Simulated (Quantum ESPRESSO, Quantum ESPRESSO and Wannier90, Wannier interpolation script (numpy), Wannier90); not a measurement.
**Hall response across a series of ordered alloys, starting from FeNi**

Aim: follow the Hall response as one element replaces the other on one lattice, starting from FeNi.

Calculated with Quantum ESPRESSO and Wannier90; PBE, plane waves, spinors with spin–orbit coupling; Wannier interpolation.

Report form: the programs' logs are mostly left out.

### Step 1. The starting structure

The structure is tetragonal, space group P4/mmm (No. 123). Conventional cell: a = 2.523 Å, b = 2.523 Å, c = 3.568 Å, α = 90.00°, β = 90.00°, γ = 90.00°. Nearest to Ni lie 8 Fe at 2.52 Å and 4 Ni at 2.52 Å. Nearest to Fe lie 8 Ni at 2.52 Å and 4 Fe at 2.52 Å. ordered fcc cell at the summed volumes of the elements. Farther neighbours are not listed.

Ordered fcc cell at the summed volumes of the elements.

 

### Step 2. The state with spin–orbit coupling, Quantum ESPRESSO

Anomalous and spin Hall currents need spin–orbit coupling here, so the states are spinors from the start. The run fixes the density and the energy scale for the windows of the Wannier step. With the coupling on, the direction of the moments lowers the symmetry and decides which components may be finite.

Starting order: parallel moments, majority spin along (0.00, 0.00, 1.00).

File scf.in:

```
&control
  calculation = 'scf', prefix = 'w', outdir = './tmp', pseudo_dir = './pseudo'
/
&system
  ibrav = 0, nat = 2, ntyp = 2
  ecutwfc = 83
  occupations = 'smearing', smearing = 'fd', degauss = 0.003675
  nbnd = 55
  noncolin = .true., lspinorb = .true.
  starting_magnetization(1) = 0.067, angle1(1) = 0.0000, angle2(1) = 0.0000
  starting_magnetization(2) = 0.244, angle1(2) = 0.0000, angle2(2) = 0.0000
/
&electrons
  conv_thr = 1e-09, mixing_beta = 0.4, mixing_mode = 'plain', electron_maxstep = 100
/
CELL_PARAMETERS angstrom
 2.52327418 0.00000000 0.00000000
 0.00000000 2.52327418 0.00000000
 0.00000000 0.00000000 3.56844856
ATOMIC_SPECIES
 Ni 1.0 Ni.upf
 Fe 1.0 Fe.upf
ATOMIC_POSITIONS crystal
 Ni 0.00000000 0.00000000 0.00000000
 Fe 0.50000000 0.50000000 0.50000000
K_POINTS automatic
 8 8 6 0 0 0
```

Command:

```bash
> OMP_NUM_THREADS=1 mpirun -n 8 pw.x -nk 8 -in scf.in > scf.out
```

The job ended after 38 s (8 MPI ranks of Arm Neoverse V1, shared host).

Read from the output:

```
Fermi energy           : 18.25 eV
magnetization          : 0, 0, 3.38 μB
absolute magnetization : 3.69 μB
```

The run ends ferromagnetic, in the typed pattern.

### Step 3. Non-self-consistent run

This interface needs every point of a uniform mesh, without symmetry, and many empty states for the outer window.

File nscf.in:

```
&control
  calculation = 'nscf', prefix = 'w', outdir = './tmp', pseudo_dir = './pseudo', verbosity = 'low'
/
&system
  ibrav = 0, nat = 2, ntyp = 2
  ecutwfc = 83
  occupations = 'smearing', smearing = 'fd', degauss = 0.003675
  nbnd = 90
  noncolin = .true., lspinorb = .true.
  starting_magnetization(1) = 0.067, angle1(1) = 0.0000, angle2(1) = 0.0000
  starting_magnetization(2) = 0.244, angle1(2) = 0.0000, angle2(2) = 0.0000
  nosym = .true., noinv = .true.
/
&electrons
  conv_thr = 1e-09, mixing_beta = 0.4, mixing_mode = 'plain', electron_maxstep = 100, diago_full_acc = .true.
/
CELL_PARAMETERS angstrom
 2.52327418 0.00000000 0.00000000
 0.00000000 2.52327418 0.00000000
 0.00000000 0.00000000 3.56844856
ATOMIC_SPECIES
 Ni 1.0 Ni.upf
 Fe 1.0 Fe.upf
ATOMIC_POSITIONS crystal
 Ni 0.00000000 0.00000000 0.00000000
 Fe 0.50000000 0.50000000 0.50000000
K_POINTS crystal
100
 0.0000000000 0.0000000000 0.0000000000 0.01000000
 0.0000000000 0.0000000000 0.2500000000 0.01000000
 0.0000000000 0.0000000000 0.5000000000 0.01000000
 ... (the rest of the uniform mesh)
```

Command:

```bash
> OMP_NUM_THREADS=1 mpirun -n 8 pw.x -nk 8 -in nscf.in > nscf.out
```

It took 62 s on 8 MPI ranks.

### Step 4. Overlaps, projections and spin matrices

Overlaps between neighbouring points give spreads and the position operator; the spin matrices serve the spin current.

File pw2wan.in:

```
&inputpp
  outdir = './tmp', prefix = 'w', seedname = 'w'
  write_mmn = .true., write_amn = .true., write_spn = .true., spn_formatted = .true.
/
```

Command:

```bash
> OMP_NUM_THREADS=1 mpirun -n 8 pw2wannier90.x -in pw2wan.in > pw2wannier90.out
```

Run time: 19 s. Hardware: 8 MPI ranks; 2.6 min of CPU time.

### Step 5. Wannier90

The subspace is chosen for smoothness across the zone with the frozen states kept; with no localisation steps the functions are the projections of the trial orbitals on that subspace.

File w.win:

```
num_wann = 36
num_bands = 74
exclude_bands = 1-16
dis_win_max = 70.66
dis_froz_max = 21.25
dis_num_iter = 40
dis_conv_tol = 1e-7
dis_mix_ratio = 0.8
num_iter = 0
conv_tol = 1e-6
conv_window = 4
num_print_cycles = 50
guiding_centres = true
spinors = true
spn_formatted = true
write_u_matrices = true
begin projections
f=0.000000,0.000000,0.000000:s;p;d
f=0.500000,0.500000,0.500000:s;p;d
end projections
begin unit_cell_cart
ang
 2.52327418 0.00000000 0.00000000
 0.00000000 2.52327418 0.00000000
 0.00000000 0.00000000 3.56844856
end unit_cell_cart
begin atoms_frac
Ni 0.00000000 0.00000000 0.00000000
Fe 0.50000000 0.50000000 0.50000000
end atoms_frac
mp_grid = 5 5 4
begin kpoints
 0.0000000000 0.0000000000 0.0000000000
 0.0000000000 0.0000000000 0.2500000000
 0.0000000000 0.0000000000 0.5000000000
 ... (the rest of the uniform mesh)
end kpoints
```

Command:

```bash
> OMP_NUM_THREADS=1 mpirun -n 8 wannier90.x w > wannier90.out
```

Wannier90's subspace iteration was stopped at its cap, which is common practice; the check of the interpolation is the first test of the model.

Numbers from this step:

- gauge-invariant spread: 18.56 Å²
- diagonal spread: 1.11e-5 Å²
- off-diagonal spread: 15.60 Å²
- total spread: 34.16 Å²

Interpolated by postw90 (geninterp) along a path through the zone, the model misses the run's bands near the Fermi energy by 19 meV r.m.s. (261 meV at most).

### Step 6. Berry-phase sums

The Berry curvature peaks sharply where spin–orbit coupling splits states near the Fermi energy, so the sum is repeated on finer meshes, and a temperature smooths the occupation step.

A script takes Wannier90's subspace and gauge as they are, with no iterations of its own, and reads the exact spin matrices. Pairs of states closer than 0.02 eV are damped in the spin and orbital sums (the key broadening serves the optics alone). Meshes are rounded to multiples of the Wannier mesh, and the results are averaged over the point group, which imposes its zeros and equalities. Vectors are given as (σ_yz, σ_zx, σ_xy). The axis is that of the majority spin, which the programs print as a positive magnetization (up less down electrons); the magnetic moment of electrons points against their spin, so papers that count along it give the other sign.

File berry.in:

```
seed = w
model = wannier90
reduce_mesh = true
fermi_energy = 18.25282
temperature = 300
threads = 8
electrons = 18
moments = 0.000 -0.000 0.710  -0.000 0.000 2.768
meshes = 35 35 28  80 80 64  120 120 96
outer_window = 9.24 70.66
frozen_window = 9.24 21.25
broadening = 0.05
plane = -0.5 -0.5 -0.0  1 0 0  0 1 0
plane_points = 61
node_window = 0.2
node_mesh = 14
```

Command:

```bash
> python berry.py berry.in
```

It took 98 s on 8 threads; peak memory 0.47 GiB; 11 min of CPU time.

Counting electrons on the dense mesh moves the Fermi energy by +66 meV from the typed one; the mesh and smearing of the self-consistent run and the miss of the model all enter. All sums of the script use the moved value.

The model follows the run's bands within 1.5 eV of the Fermi energy to 19 meV r.m.s. and 261 meV at worst, inside the 50 and 400 meV that were set as limits.

On the meshes from coarse to fine the Hall conductivity along the spin axis at 300 K reads -152, -149 and -156 S/cm. The last step changes it by about 5 %.

On the meshes from coarse to fine the spin Hall component z:xy at 300 K reads 121, 116 and 116 (hbar/e) S/cm. The last step changes it by under 1 %, so at the Fermi energy the sum has settled for this model.

T = 300 K, mesh [120, 120, 96]. Table of anomalous Hall conductivity, xy by shift of the Fermi energy, zero at the neutral filling:

| shift of the Fermi energy (eV) | anomalous Hall conductivity, xy (S/cm) |
| --- | --- |
| -1.50 | 62.2 |
| -1.40 | 686 |
| -1.35 | 568 |
| -1.25 | 92 |
| -1.20 | -414 |
| -1.10 | -2562 |
| -1.00 | -3107 |
| -0.95 | -2692 |
| -0.85 | -2489 |
| -0.75 | -1316 |
| -0.70 | -862 |
| -0.60 | -807 |
| -0.55 | -816 |
| -0.45 | -807 |
| -0.35 | -504 |
| -0.30 | -379 |
| -0.20 | -274 |
| -0.10 | -200 |
| -0.05 | -176 |
| 0.00 | -156 |
| 0.05 | -135 |
| 0.10 | -113 |
| 0.20 | -95.2 |
| 0.30 | -58.1 |
| 0.35 | -28.6 |
| 0.45 | 52.8 |
| 0.55 | 288 |
| 0.60 | 307 |
| 0.70 | 360 |
| 0.75 | 492 |
| 0.85 | 404 |
| 0.95 | -85.6 |
| 1.00 | -218 |
| 1.10 | 301 |
| 1.20 | 499 |
| 1.25 | 384 |
| 1.35 | -62.6 |
| 1.40 | -194 |
| 1.50 | 29.9 |

T = 300 K, mesh [120, 120, 96]. The spin Hall conductivity, z:xy by shift of the Fermi energy, zero at the neutral filling:

shift of the Fermi energy (eV), spin Hall conductivity, z:xy ((hbar/e) S/cm) and a bar from the least value:
```
    -1.50       -256 
    -1.40        120 #########
    -1.30        318 ##############
    -1.20        559 ####################
    -1.10        940 ##############################
    -1.00        792 ##########################
    -0.90        579 #####################
    -0.80        601 #####################
    -0.65        406 #################
    -0.55        224 ############
    -0.45        164 ###########
    -0.35        164 ###########
    -0.25        149 ##########
    -0.15        135 ##########
    -0.05        124 ##########
     0.00        116 #########
     0.05        110 #########
     0.15         97 #########
     0.25         84 #########
     0.35         77 ########
     0.45         98 #########
     0.55        178 ###########
     0.65        245 #############
     0.80        356 ###############
     0.90        224 ############
     1.00        -44 #####
     1.10        178 ###########
     1.20        278 #############
     1.30        129 ##########
     1.40        -47 #####
     1.50         43 ########
```

### Step 7. The state with spin–orbit coupling, Quantum ESPRESSO

The next member (share of Ni 3/4) is run with the same steps, on meshes that follow the cell.

Starting order: parallel moments, majority spin along (0.00, 0.00, 1.00).

File scf.in:

```
&control
  calculation = 'scf', prefix = 'w', outdir = './tmp', pseudo_dir = './pseudo'
/
&system
  ibrav = 0, nat = 4, ntyp = 2
  ecutwfc = 83
  occupations = 'smearing', smearing = 'fd', degauss = 0.003675
  nbnd = 107
  noncolin = .true., lspinorb = .true.
  starting_magnetization(1) = 0.244, angle1(1) = 0.0000, angle2(1) = 0.0000
  starting_magnetization(2) = 0.067, angle1(2) = 0.0000, angle2(2) = 0.0000
/
&electrons
  conv_thr = 1e-09, mixing_beta = 0.4, mixing_mode = 'plain', electron_maxstep = 100
/
CELL_PARAMETERS angstrom
 3.54632298 0.00000000 0.00000000
 0.00000000 3.54632298 0.00000000
 0.00000000 0.00000000 3.54632298
ATOMIC_SPECIES
 Fe 1.0 Fe.upf
 Ni 1.0 Ni.upf
ATOMIC_POSITIONS crystal
 Fe 0.00000000 0.00000000 0.00000000
 Ni 0.50000000 0.50000000 0.00000000
 Ni 0.50000000 0.00000000 0.50000000
 Ni 0.00000000 0.50000000 0.50000000
K_POINTS automatic
 6 6 6 0 0 0
```

Command:

```bash
> OMP_NUM_THREADS=1 mpirun -n 8 pw.x -nk 8 -in scf.in > scf.out
```

The job ended after 2 min (8 MPI ranks).

This step gave:

```yaml
fermi_energy: 18.58 eV
magnetization: 0, 0, 4.93 μB
absolute_magnetization: 5.5 μB
```

The run ends ferromagnetic, in the typed pattern.

### Step 8. Wannier90

Wannier90 is run for this member, with no localisation steps.

File w.win:

```
num_wann = 72
num_bands = 146
exclude_bands = 1-32
dis_win_max = 72.43
dis_froz_max = 21.58
dis_num_iter = 40
dis_conv_tol = 1e-7
dis_mix_ratio = 0.8
num_iter = 0
conv_tol = 1e-6
conv_window = 4
num_print_cycles = 50
guiding_centres = true
spinors = true
spn_formatted = true
write_u_matrices = true
begin projections
f=0.000000,0.000000,0.000000:s;p;d
f=0.500000,0.500000,0.000000:s;p;d
f=0.500000,0.000000,0.500000:s;p;d
f=0.000000,0.500000,0.500000:s;p;d
end projections
begin unit_cell_cart
ang
 3.54632298 0.00000000 0.00000000
 0.00000000 3.54632298 0.00000000
 0.00000000 0.00000000 3.54632298
end unit_cell_cart
begin atoms_frac
Fe 0.00000000 0.00000000 0.00000000
Ni 0.50000000 0.50000000 0.00000000
Ni 0.50000000 0.00000000 0.50000000
Ni 0.00000000 0.50000000 0.50000000
end atoms_frac
mp_grid = 4 4 4
begin kpoints
 0.0000000000 0.0000000000 0.0000000000
 0.0000000000 0.0000000000 0.2500000000
 0.0000000000 0.0000000000 0.5000000000
 ... (the rest of the uniform mesh)
end kpoints
```

Command:

```bash
> OMP_NUM_THREADS=1 mpirun -n 8 wannier90.x w > wannier90.out
```

Wannier90's subspace iteration was stopped at its cap, which is common practice; the check of the interpolation is the first test of the model.

Read from the output:

```yaml
gauge_invariant_spread: 36.22 Å²
diagonal_spread: 3.18e-6 Å²
off_diagonal_spread: 31.13 Å²
total_spread: 67.35 Å²
```

Interpolated by postw90 (geninterp) along a path through the zone, the model misses the run's bands near the Fermi energy by 6.8 meV r.m.s. (103 meV at most).

### Step 9. Sums over the zone

The same sums are made on Wannier90's model.

File berry.in:

```
seed = w
model = wannier90
reduce_mesh = true
fermi_energy = 18.57683
temperature = 300
threads = 8
electrons = 38
moments = 0.000 0.000 2.989  0.000 0.000 0.709  -0.000 -0.000 0.709  -0.000 -0.000 0.709
meshes = 20 20 20  40 40 40  60 60 60
outer_window = 9.22 72.43
frozen_window = 9.22 21.58
broadening = 0.05
plane = -0.5 -0.5 -0.0  1 0 0  0 1 0
plane_points = 61
node_window = 0.2
node_mesh = 10
```

Command:

```bash
> python berry.py berry.in
```

Elapsed: 2.6 min, on 8 threads; peak memory 0.99 GiB.

The model follows the run's bands within 1.5 eV of the Fermi energy to 6.8 meV r.m.s. and 103 meV at worst, inside the 50 and 400 meV that were set as limits.

On the meshes from coarse to fine the Hall conductivity along the spin axis at 300 K reads -189, 575 and 216 S/cm. The last step changes it by about 166 %, so the sum is not converged.

On the meshes from coarse to fine the spin Hall component z:xy at 300 K reads 216, 216 and 222 (hbar/e) S/cm. The last step changes it by about 3 %.

### Step 10. Self-consistent run, Quantum ESPRESSO

The next member (share of Ni 1) is run with the same steps, on meshes that follow the cell.

Starting order: parallel moments, majority spin along (0.00, 0.00, 1.00).

File scf.in:

```
&control
  calculation = 'scf', prefix = 'w', outdir = './tmp', pseudo_dir = './pseudo'
/
&system
  ibrav = 0, nat = 1, ntyp = 1
  ecutwfc = 83
  occupations = 'smearing', smearing = 'fd', degauss = 0.003675
  nbnd = 29
  noncolin = .true., lspinorb = .true.
  starting_magnetization(1) = 0.067, angle1(1) = 0.0000, angle2(1) = 0.0000
/
&electrons
  conv_thr = 1e-09, mixing_beta = 0.4, mixing_mode = 'plain', electron_maxstep = 100
/
CELL_PARAMETERS angstrom
 0.00000000 1.76195891 1.76195891
 1.76195891 0.00000000 1.76195891
 1.76195891 1.76195891 0.00000000
ATOMIC_SPECIES
 Ni 1.0 Ni.upf
ATOMIC_POSITIONS crystal
 Ni 0.00000000 0.00000000 0.00000000
K_POINTS automatic
 10 10 10 0 0 0
```

Command:

```bash
> OMP_NUM_THREADS=1 mpirun -n 8 pw.x -nk 8 -in scf.in > scf.out
```

Run time: 15 s. Hardware: 8 MPI ranks.

Read from the output:

```yaml
fermi_energy: 18.50 eV
magnetization: 0, 0, 0.72 μB
absolute_magnetization: 0.82 μB
```

The run ends ferromagnetic, in the typed pattern.

### Step 11. Wannier90

File w.win:

```
num_wann = 18
num_bands = 38
exclude_bands = 1-8
dis_win_max = 59.9
dis_froz_max = 21.5
dis_num_iter = 100
dis_conv_tol = 1e-7
dis_mix_ratio = 0.8
num_iter = 0
conv_tol = 1e-6
conv_window = 4
num_print_cycles = 50
guiding_centres = true
spinors = true
spn_formatted = true
write_u_matrices = true
begin projections
f=0.000000,0.000000,0.000000:s;p;d
end projections
begin unit_cell_cart
ang
 0.00000000 1.76195891 1.76195891
 1.76195891 0.00000000 1.76195891
 1.76195891 1.76195891 0.00000000
end unit_cell_cart
begin atoms_frac
Ni 0.00000000 0.00000000 0.00000000
end atoms_frac
mp_grid = 7 7 7
begin kpoints
 0.0000000000 0.0000000000 0.0000000000
 0.0000000000 0.0000000000 0.1428571429
 0.0000000000 0.0000000000 0.2857142857
 ... (the rest of the uniform mesh)
end kpoints
```

Command:

```bash
> OMP_NUM_THREADS=1 mpirun -n 8 wannier90.x w > wannier90.out
```

Read from the output:

| Quantity | Value |
| --- | --- |
| gauge-invariant spread | 10.50 Å² |
| diagonal spread | 4.12e-5 Å² |
| off-diagonal spread | 9.628 Å² |
| total spread | 20.13 Å² |

Interpolated by postw90 (geninterp) along a path through the zone, the model misses the run's bands near the Fermi energy by 18 meV r.m.s. (181 meV at most).

### Step 12. Berry-phase sums

File berry.in:

```
seed = w
model = wannier90
reduce_mesh = true
fermi_energy = 18.50387
temperature = 300
threads = 8
electrons = 10
moments = 0.000 0.000 0.764
meshes = 49 49 49  105 105 105  154 154 154
outer_window = 9.16 59.9
frozen_window = 9.16 21.5
broadening = 0.2
plane = -0.5 -0.5 -0.0  1 0 0  0 1 0
plane_points = 61
node_window = 0.2
node_mesh = 14
```

Command:

```bash
> python berry.py berry.in
```

Wall time 54 s (8 threads); peak memory 0.4 GiB.

The model follows the run's bands within 1.5 eV of the Fermi energy to 18 meV r.m.s. and 181 meV at worst, inside the 50 and 400 meV that were set as limits.

On the meshes from coarse to fine the Hall conductivity along the spin axis at 300 K reads 2162, 2242 and 2236 S/cm. The last step changes it by under 1 %, so at the Fermi energy the sum has settled for this model.

On the meshes from coarse to fine the spin Hall component z:xy at 300 K reads 1263, 1289 and 1274 (hbar/e) S/cm. The last step changes it by about 1 %, so at the Fermi energy the sum has settled for this model.

### Step 13. Trends

| run | Hall conductivity along the spin axis (S/cm) | spin Hall conductivity ((hbar/e) S/cm) | miss along the path near the Fermi energy, r.m.s. (eV) |
| --- | --- | --- | --- |
| share of Ni 1/2, layers | -156 | 116 | 0.0188 |
| share of Ni 3/4 | 216 | 222 | 0.0068 |
| share of Ni 1 | 2236 | 1274 | 0.0177 |

The runs together. The anomalous Hall conductivity by shift of the Fermi energy, zero at the neutral filling:

| shift of the Fermi energy (eV) | share of Ni 1/2, layers (S/cm) | share of Ni 3/4 (S/cm) | share of Ni 1 (S/cm) |
| --- | --- | --- | --- |
| -1.50 | 62.2 | -1224 | -1425 |
| -1.40 | 686 | -1097 | -724 |
| -1.35 | 568 | -106 | -529 |
| -1.25 | 92 | 225 | -634 |
| -1.20 | -414 | -436 | -748 |
| -1.10 | -2562 | -1844 | -1170 |
| -1.00 | -3107 | -3124 | -1735 |
| -0.95 | -2692 | -2656 | -2053 |
| -0.85 | -2489 | -1376 | -2582 |
| -0.75 | -1316 | -258 | -2577 |
| -0.70 | -862 | -256 | -2292 |
| -0.60 | -807 | -879 | -926 |
| -0.55 | -816 | -874 | -615 |
| -0.45 | -807 | -198 | -327 |
| -0.35 | -504 | -336 | -81 |
| -0.30 | -379 | -399 | 71.8 |
| -0.20 | -274 | -465 | 528 |
| -0.10 | -200 | -389 | 1524 |
| -0.05 | -176 | 219 | 2125 |
| 0.00 | -156 | 216 | 2236 |
| 0.05 | -135 | 64.4 | 1913 |
| 0.10 | -113 | 8.9 | 1536 |
| 0.20 | -95.2 | 131 | 1243 |
| 0.30 | -58.1 | 57.4 | 828 |
| 0.35 | -28.6 | -645 | 632 |
| 0.45 | 52.8 | -574 | 340 |
| 0.55 | 288 | 948 | 241 |
| 0.60 | 307 | -157 | 212 |
| 0.70 | 360 | 558 | 169 |
| 0.75 | 492 | 184 | 152 |
| 0.85 | 404 | -322 | 126 |
| 0.95 | -85.6 | -166 | 106 |
| 1.00 | -218 | -83.1 | 98 |
| 1.10 | 301 | 484 | 84.1 |
| 1.20 | 499 | 614 | 73.1 |
| 1.25 | 384 | 355 | 68.3 |
| 1.35 | -62.6 | 311 | 60.1 |
| 1.40 | -194 | 957 | 56.5 |
| 1.50 | 29.9 | 6959 | 50.1 |

### Step 14. Outcome

```yaml
hall_conductivity_along_the_spin_axis_share_of_ni_1_over_2_layers: -156 S/cm
hall_conductivity_along_the_spin_axis_share_of_ni_3_over_4: 216 S/cm, in doubt
hall_conductivity_along_the_spin_axis_share_of_ni_1: 2236 S/cm
```

What this shows: Along the series the Hall conductivity along the spin axis reads -156, 216? and 2236 S/cm (? marks a value in doubt); its largest size is found for share of Ni 1. The cells are built from the volumes of the elements and weren't relaxed. In doubt for share of Ni 1/2, layers: the spin Hall value (on the coarsest mesh the averaging over the point group removed a part that isn't small against it). In doubt for share of Ni 3/4: the Hall value (not converged in the mesh). The net moments of the self-consistent runs, an atom, are 1.69 μB (share of Ni 1/2, layers), 1.23 μB (share of Ni 3/4) and 0.72 μB (share of Ni 1). Only the intrinsic part is computed; wherever there are carriers, scattering adds side-jump and skew parts of either sign. The typed magnetic state was kept; it was not shown to be the lowest, and a real sample may order otherwise. The atoms were not relaxed.

[Logs and program files are shortened in this print: banners, set-up blocks, solver, clock and traceback lines can be left out without a mark of their own.]

[Logs are printed without paths, hosts, clocks, repeated set-up lines and the standing remarks that a program may print on its own settings, such as how far it seeks lower states.]

[Hosts, paths, dates, database ids (printed as entryN), source tags and the programs' standing remarks are cut or masked in the printed files.]

[Where a cell is said to come from a database of computed structures, the database is the Materials Project.]

[Lattice constants of own cells that a recipe calls measured were typed without a cited source.]

[This study's Quantum ESPRESSO runs used version 7.5.]
